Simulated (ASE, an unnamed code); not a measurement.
# H-capped Ge nanowire along [112] with a Si core (396 atoms): from LDA to hybrid functionals, part 2 of 2

Wanted: a ladder of functionals for H-capped Ge nanowire along [112] with a Si core (396 atoms) at one geometry.

unnamed code; Kohn-Sham DFT, PBE, PAW (set soft_2), plane waves.

The cell: 195 Ge, 75 Si and 126 H. Beside vacuum, support functions can miss their usual error bounds without a warning. Sampling is at Γ alone, for a cell whose periodic width is 21 Å.

So far. Step 4 (Functional LDA): Forces differ from the reference by 95 meV/Å r.m.s., 24 % of their size; the gap by -0.094 eV. Step 5 (Functional HSE06, support functions): Forces differ from the reference by 76 meV/Å r.m.s., 19 % of their size; the gap by +0.57 eV. It took 43 s and 18 cycles; the reference's time can't be set against it, since the two runs asked for unlike analyses. The two runs also began from different starting densities, which bears on cycles and time.

### 6. Functional PBEsol

PBEsol restores the gradient expansion of exchange for slowly varying densities and usually gives shorter bonds in solids than PBE.

This step: Kohn-Sham DFT, PBEsol, PAW (set soft_2), plane waves (unnamed code).

Contents of input.yaml:

```yaml
crystal:
  lattice:
    - [28.50172, 0.0, 0.0]
    - [0.0, 30.2099, 0.0]
    - [0.0, 0.0, 20.78882]
  atoms:
    [... the 396 atom lines of step 2 ...]
kpoints:
  mp_grid: { grid: [1, 1, 1] }
hamiltonian:
  xc: pbesol
scf:
  occupations: { method: fermi_dirac, width: 0.05 }
output:
  forces: true
  populations: true
  dos:
    method: { smearing: { sigma: 0.08 } }
    de: 0.1
    projected: { site_lists: { Ge: [Ge], H: [H], Si: [Si] } }
  eigenvalues: true
```

On the command line:

```sh
dft run input.yaml --threads 32 --pin off --max-ram 143360MiB --backend cuda --events-out ev --progress --plain --runs-dir out
```

Numbers of over 12 decimals in the logs are rounded to 6 here.

Log:

```text
[...]
GPU FFT provider: cuFFT
GPU libraries: cuBLAS 13.8.1, cuFFT 12.4.0, cuSOLVER 12.3.2
[...]
Crystal: 396 atoms, lattice volume = 17899.883 Å³
Basis set: ecut = 420 eV, 349907 PW (Γ), exchange–correlation on 384×432×288 points (8 copies of the dense FFT grid, shifted against one another)
Bands: 1974, of which v1, the nominal top of the filled ones, is band 1578 counted from 1 (1577 counted from 0)
Symmetry: 1 space group operations
[...]
k-points: 1
[...]
GPU buffer pool allocated for 5971968 grid points (all kernels)
[...]
SCF iter   1: F=—  HF=-877970.561892 eV  |F-HF|=—  |Δ(HF+E_count)|=         —  Δρ=2.66e-3  dr2=4.26e0  ethr=1.77e-3  ⟨swp⟩=6.0  Hψ=7734  notcnv=0  defer=222
[...]
SCF iter  12: F=—  HF=-877970.004204 eV  |F-HF|=—  |Δ(HF+E_count)|=   9.00e-7  Δρ=4.05e-7  dr2=1.86e-7  ethr=3.17e-12  ⟨swp⟩=15.0  Hψ=8272  notcnv=0
SCF iter  13: F=-877970.004204 eV  HF=-877970.004204 eV  |F-HF|=1.70e-7  |Δ(HF+E_count)|=   2.76e-7  Δρ=1.97e-7  dr2=1.34e-8  ethr=3.17e-12  ⟨swp⟩=3.0  Hψ=4490  notcnv=0
SCF 1 converged in 13 iterations: F = -877970.004204 eV  dr2 = 1.34e-8
[...]
SCF converged after 13 iterations
Free energy (F): -877970.004204 eV
[...]
Internal energy: -877970.004191 eV  (E = F + TS)
E sigma→0 (E₀):  -877970.004197 eV
Entropy (-TS):   -0.000013 eV (-0.000 meV/atom)
Fermi energy:    0.125440 eV
[...]
Σ components = -877970.004204   (vs F -877970.004204, Δ=0.00e0)
--- Forces (eV/Å), atoms counted from 1 ---
[... 396 lines of forces left out ...]
  max |Σ_I F_I| component: 2.12e-5 eV/Å
--- Band table (eV) ---
[... left out ...]
--- Löwdin populations: 396 sites ---
  site symbol       q [e]
[... 396 lines, one an atom, left out ...]
  spilling = 0.003279 (of n_electrons = 3156.000000)
```

Elapsed: 17 s, on 1 × NVIDIA GB200 with 32 threads of Arm Neoverse V2, shared host; peak memory 7.5 GiB.

That memory is the host's; the program planned up to 72.1 GiB on the GPU.

Forces differ from the reference by 58 meV/Å r.m.s., 15 % of their size; the gap by -0.083 eV.

### 7. Another setting: scf.occupations.width = 0.025

Changed here: scf.occupations.width = 0.025.

This step: Kohn-Sham DFT, PBE, PAW (set soft_2), plane waves (unnamed code).

input.yaml, the sections that differ from step 6:

```yaml
hamiltonian:
  xc: pbe
scf:
  occupations: { method: fermi_dirac, width: 0.025 }
output:
  forces: true
  populations: true
  dos:
    method: { smearing: { sigma: 0.1 } }
    de: 0.1
    projected: { site_lists: { Ge: [Ge], H: [H], Si: [Si] } }
  eigenvalues: true
# crystal, kpoints: as in step 6
```

Log:

```text
[...]
GPU FFT provider: cuFFT
GPU libraries: cuBLAS 13.8.1, cuFFT 12.4.0, cuSOLVER 12.3.2
[...]
Crystal: 396 atoms, lattice volume = 17899.883 Å³
Basis set: ecut = 420 eV, 349907 PW (Γ), exchange–correlation on 384×432×288 points (8 copies of the dense FFT grid, shifted against one another)
Bands: 1974, of which v1, the nominal top of the filled ones, is band 1578 counted from 1 (1577 counted from 0)
Symmetry: 1 space group operations
[...]
k-points: 1
[...]
GPU buffer pool allocated for 5971968 grid points (all kernels)
[...]
SCF iter   1: F=—  HF=-887167.108822 eV  |F-HF|=—  |Δ(HF+E_count)|=         —  Δρ=1.51e-3  dr2=3.06e0  ethr=1.77e-3  ⟨swp⟩=6.0  Hψ=7566  notcnv=0  defer=245
[...]
SCF iter  11: F=—  HF=-887166.882922 eV  |F-HF|=—  |Δ(HF+E_count)|=   2.51e-6  Δρ=7.41e-7  dr2=4.80e-7  ethr=4.21e-11  ⟨swp⟩=2.0  Hψ=1961  notcnv=0  defer=376
SCF iter  12: F=-887166.882924 eV  HF=-887166.882923 eV  |F-HF|=1.03e-6  |Δ(HF+E_count)|=   1.03e-6  Δρ=3.25e-7  dr2=2.53e-8  ethr=3.17e-12  ⟨swp⟩=12.0  Hψ=9518  notcnv=0
SCF 1 converged in 12 iterations: F = -887166.882924 eV  dr2 = 2.53e-8
[...]
SCF converged after 12 iterations
Free energy (F): -887166.882924 eV
[...]
Internal energy: -887166.882924 eV  (E = F + TS)
E sigma→0 (E₀):  -887166.882924 eV
Fermi energy:    0.199709 eV
[...]
Σ components = -887166.882924   (vs F -887166.882924, Δ=0.00e0)
--- Forces (eV/Å), atoms counted from 1 ---
[... 396 lines of forces left out ...]
  max |Σ_I F_I| component: 2.27e-4 eV/Å
--- Band table (eV) ---
[... left out ...]
--- Löwdin populations: 396 sites ---
  site symbol       q [e]
[... 396 lines, one an atom, left out ...]
  spilling = 0.003437 (of n_electrons = 3156.000000)
```

Elapsed: 17 s, on 1 × NVIDIA GB200 with 32 threads; peak memory 7.5 GiB.

That memory is the host's; the program planned up to 72.1 GiB on the GPU.

Forces differ from the reference by 0.002 meV/Å r.m.s., 6.0e-4 % of their size.

### 8. The ladder side by side

Each row is set against the plane-wave reference (Kohn-Sham DFT, PBE, PAW (set soft_2), plane waves; r.m.s. force component 0.391 eV/Å). Energies are set beside the reference only for runs with its functional, potentials and electron count. Times are for 1 × NVIDIA GB200 with 32 threads of Arm Neoverse V2, shared host. The reference's time includes grids, which some other runs skip.

```csv
run,"Δ force, r.m.s. (meV/Å)",share of r.m.s. force (%),Δ energy (meV/atom),Δ gap (eV),cycles,time,host memory (GiB),planned on the GPU (GiB)
reference,-,-,-,-,12,19 s,7.6,72
functional r2SCAN (500 eV),87.8,22.4,-,0.213,12,28 s,9.6,96
functional LDA,94.6,24.2,-,-0.094,12,16 s,7.6,72
"functional HSE06, support functions",76.0,19.4,-,0.574,18,43 s,8.2,35
functional PBEsol,58.3,14.9,-,-0.0832,13,17 s,7.5,72
scf.occupations.width = 0.025,0.002,6.0e-4,0,0,12,17 s,7.5,72
```

### 9. What the reference run shows

The comparisons rest on this run, so its electronic structure is set out here.

Length of the force by element:

```csv
element,coordination,atoms,mean length of the force (eV/Å),spread,least,most
Ge,all,195,0.687,0.344,0.0968,1.92
H,all,126,0.487,0.357,0.0268,1.89
Si,all,75,0.485,0.198,0.131,1.15
```

Löwdin charges by element (they lack the spilled electrons, 0.027 e an atom on average):

```csv
element,coordination,atoms,mean charge (e),spread,least,most
Ge,all,195,0.0581,0.0565,-0.013,0.181
H,all,126,-0.0301,0.0047,-0.0402,-0.0207
Si,all,75,0.0442,0.0133,0.0263,0.0805
```

Charge against the make-up of the first shell:

```csv
Si neighbours of Si,atoms,mean charge (e)
1,3,0.074
2,21,0.06
3,21,0.043
4,30,0.032
```

By region:

```csv
region,atoms,mean length of the force (eV/Å)
wire,270,0.631
hydrogen,126,0.487
```

States in the cell by windows of 0.5 eV, zero at the Fermi level; some projections on atomic orbitals stand beside the total:

```csv
from (eV),to (eV),total,Ge p,Si p,Ge s,H s,Si s
-10,-9.5,44.2,7.2,3.8,18.2,3.2,11.5
-9.5,-9,36.9,6.2,3.6,13.4,3.0,10.3
-9,-8.5,32.2,6.3,2.6,13.4,4.2,5.6
-8.5,-8,37.8,9.0,2.0,17.7,5.9,3.0
-8,-7.5,46.5,11.9,4.0,18.6,6.1,5.5
-7.5,-7,49.8,13.6,7.6,15.4,4.3,8.3
-7,-6.5,35.0,8.5,7.2,9.0,2.7,7.2
-6.5,-6,22.6,5.8,4.8,5.2,2.4,4.2
-6,-5.5,22.9,7.0,4.3,3.3,3.6,4.3
-5.5,-5,36.8,15.2,3.4,3.8,10.9,2.9
-5,-4.5,49.0,27.5,3.7,2.0,13.2,1.6
-4.5,-4,78.5,44.7,10.6,3.1,17.3,1.6
-4,-3.5,85.2,46.1,23.0,2.6,10.5,2.2
-3.5,-3,108.1,65.8,26.7,2.7,9.8,2.0
-3,-2.5,110.8,72.2,26.9,2.2,7.2,1.4
-2.5,-2,94.7,62.7,23.1,1.9,5.5,0.8
-2,-1.5,82.4,51.6,24.6,1.3,3.8,0.3
-1.5,-1,37.8,23.5,11.2,0.8,1.9,0.1
-1,-0.5,7.1,4.7,2.0,0.1,0.3,0.0
-0.5,0.5,0.0,0.0,0.0,0.0,0.0,0.0
0.5,1,23.1,5.8,6.7,4.4,0.7,3.5
1,1.5,60.3,18.9,13.1,13.2,2.5,6.9
1.5,2,109.9,41.5,21.8,23.0,4.6,8.5
2,2.5,93.3,38.9,15.8,17.8,5.1,5.7
2.5,3,93.9,40.2,16.6,13.4,6.8,3.8
```

The curve was stored every 0.10 eV, coarse against its broadening of 0.08 eV, so these counts are rough.

Between -25 and -10 eV lie 2137 more states.

Not all projections were asked for or kept, so they needn't add up to the total.

The levels nearest the highest filled one (over half full), pooled over k-points and spins:

```csv
level less the highest filled one (eV),occupation
-0.468,2
-0.426,2
-0.384,2
-0.285,2
-0.144,2
0,2
1.36,0
1.38,0
1.40,0
1.42,0
1.45,0
1.50,0
```

Mean Löwdin charges: Ge +0.06, H -0.03, Si +0.04 e (they miss 0.34 % of the electrons, so they add up to more than the cell's charge). Charges this small depend on the projection, at times even in sign. The charge on Si changes by -0.014 e for each Si neighbour that takes the place of another kind, on average. The largest share in the top eV of filled states is Ge p (65 % of the projected weight), and in the lowest eV of empty states Ge p (35 % of the projected weight).

### 10. Structure statistics

These statistics describe the geometry on which the runs were made.

Normalised to the volume that the atoms fill. Pair distribution functions g(r), in bins of 0.2 Å:

```csv
r (Å),total,Ge-Ge,Ge-H,Ge-Si,H-H,H-Si,Si-Si
1.40,0.60,0.00,1.43,0.00,1.53,0.00,0.00
1.60,2.39,0.00,6.91,0.00,2.25,0.00,0.00
1.80,0.00,0.00,0.00,0.00,0.00,0.00,0.00
2.00,0.00,0.00,0.00,0.00,0.00,0.00,0.00
2.20,0.00,0.00,0.00,0.00,0.00,0.00,0.00
2.40,3.77,9.22,0.00,2.94,1.09,0.00,24.33
2.60,0.26,0.44,0.00,0.16,0.74,0.00,1.27
2.80,0.14,0.00,0.43,0.00,0.00,0.00,0.00
3.00,0.07,0.00,0.23,0.00,0.00,0.00,0.00
3.20,1.20,0.00,2.82,0.00,3.11,0.00,0.00
3.40,0.59,0.00,1.88,0.00,0.00,0.00,0.00
3.60,0.00,0.00,0.00,0.00,0.04,0.00,0.00
3.80,0.39,0.00,0.00,0.00,3.83,0.00,0.00
4.00,4.53,8.14,0.82,5.83,3.93,0.00,22.75
4.20,1.17,0.00,3.65,0.00,0.29,0.00,0.00
4.40,0.43,0.00,1.04,0.00,0.98,0.00,0.00
4.60,1.69,3.17,0.00,2.79,0.62,0.00,9.45
4.80,1.13,2.05,0.17,1.94,0.11,0.00,5.80
5.00,0.20,0.00,0.49,0.00,0.48,0.00,0.00
5.20,0.59,0.00,1.68,0.00,0.20,0.35,0.00
5.40,0.49,0.00,1.22,0.00,0.32,0.64,0.00
5.60,0.95,1.35,0.06,1.74,1.44,0.00,3.96
5.80,0.09,0.13,0.00,0.16,0.15,0.00,0.45
6.00,0.40,0.01,0.88,0.03,0.00,0.98,0.04
6.20,1.50,2.44,0.20,3.10,0.06,0.19,6.76
6.40,0.32,0.00,0.71,0.00,0.71,0.22,0.00
6.60,0.79,0.00,1.77,0.00,0.43,1.61,0.00
6.80,0.47,0.59,0.10,0.72,0.98,0.14,1.17
```

Bonds by pair of elements; cutoffs follow the first minimum of g(r), held within bounds set by covalent radii, and pairs that aren't listed don't count as bonded:

```csv
pair A-B,cutoff (Å),bonds,mean length (Å),spread (Å),shortest (Å),B about A,A about B
Ge-Ge,2.88,291,2.45,0.028,2.37,2.98,2.98
Ge-H,1.89,126,1.53,0.029,1.45,0.646,1
Ge-Si,2.88,72,2.45,0.027,2.39,0.369,0.96
Si-Si,2.93,114,2.45,0.029,2.39,3.04,3.04
```

How many atoms have how many bonded neighbours:

```csv
element,mean,1,4
Ge,4,0,195
H,1,126,0
Si,4,0,75
```

For some of the pairs, g(r) has its first main peak near 2.45 Å (Ge-Ge), 1.53 Å (Ge-H), 2.45 Å (Ge-Si), 1.51 Å (H-H) and 2.45 Å (Si-Si). By these cutoffs all Ge atoms have 4, all H atoms have 1 and all Si atoms have 4 bonded neighbours.

A closer look about H312, picked at random: 11 atoms, nearest first, numbered in the order of the input, with positions taken from that point.

```csv
atom,x,y,z,distance (Å),bonds,Löwdin charge (e),Fx,Fy,Fz (eV/Å)
H312,0.00,0.00,0.00,0.00,1,-0.04,0.11,-0.12,0.02
Ge71,1.27,-0.54,0.73,1.56,4,0.16,-0.44,0.14,-0.65
H313,1.20,-0.03,2.17,2.48,1,-0.04,-0.16,0.15,0.01
H311,-0.76,-1.45,-2.74,3.19,1,-0.03,-0.03,0.87,0.00
Ge133,3.25,0.28,-0.45,3.29,4,0.10,-0.20,-1.05,0.48
Ge70,1.26,-2.98,0.74,3.32,4,0.01,-0.51,0.18,-0.13
H329,3.23,1.76,-0.44,3.70,1,-0.02,0.05,1.35,0.04
H328,2.01,-0.03,-3.46,4.00,1,-0.03,-0.49,0.30,-0.08
H331,2.00,-0.01,3.47,4.01,1,-0.03,-0.94,0.46,-0.32
H314,-2.03,-3.28,1.19,4.04,1,-0.03,-0.46,0.26,-0.15
Ge68,-0.78,-2.95,-2.72,4.09,4,0.08,-0.25,-1.19,0.16
```

The column of bonds counts only the pairs Ge-Ge within 2.88 Å, Ge-H within 1.89 Å, Ge-Si within 2.88 Å, Si-Si within 2.93 Å; other neighbours, such as metal atoms beside each other in a compound, aren't counted, and periodic images can show an atom twice.

### 11. Summary of results

| Quantity | Value |
| --- | --- |
| free energy per atom | -2240.3204 eV/atom |
| r.m.s. force component | 0.3911 eV/Å |
| gap (highest filled to lowest empty level) | 1.364 eV |
| wall time of the 6 DFT runs | 2.3 min |

In words: In order of size, the gap is 1.27 eV (LDA), 1.28 eV (PBEsol), 1.36 eV (PBE), 1.58 eV (r2SCAN) and 1.94 eV (HSE06, in support functions). Among the changes of functional, dispersion, potentials or spin set against this reference that can be judged, functional LDA moves the forces most, by 95 meV/Å r.m.s. (24 %). Left aside here: functional HSE06, support functions (76 meV/Å). The gap changes by +0.57 eV with HSE06 (besides, the basis becomes support functions).

The highest filled and lowest empty levels differ by 1.36 eV (at Γ alone); states at the surface or the caps may set this spacing. With the cutoffs above, all Ge atoms have 4, all H atoms have 1 and all Si atoms have 4 bonded neighbours.

**Limits.** The geometry was built by rule and isn't relaxed at this level: its force components are 0.39 eV/Å r.m.s.

[Logs are printed without paths, hosts, clocks, repeated set-up lines and the standing remarks that a program may print on its own settings, such as how far it seeks lower states.]

[Hosts, paths, dates, database ids (printed as entryN), source tags and the programs' standing remarks are cut or masked in the printed files.]
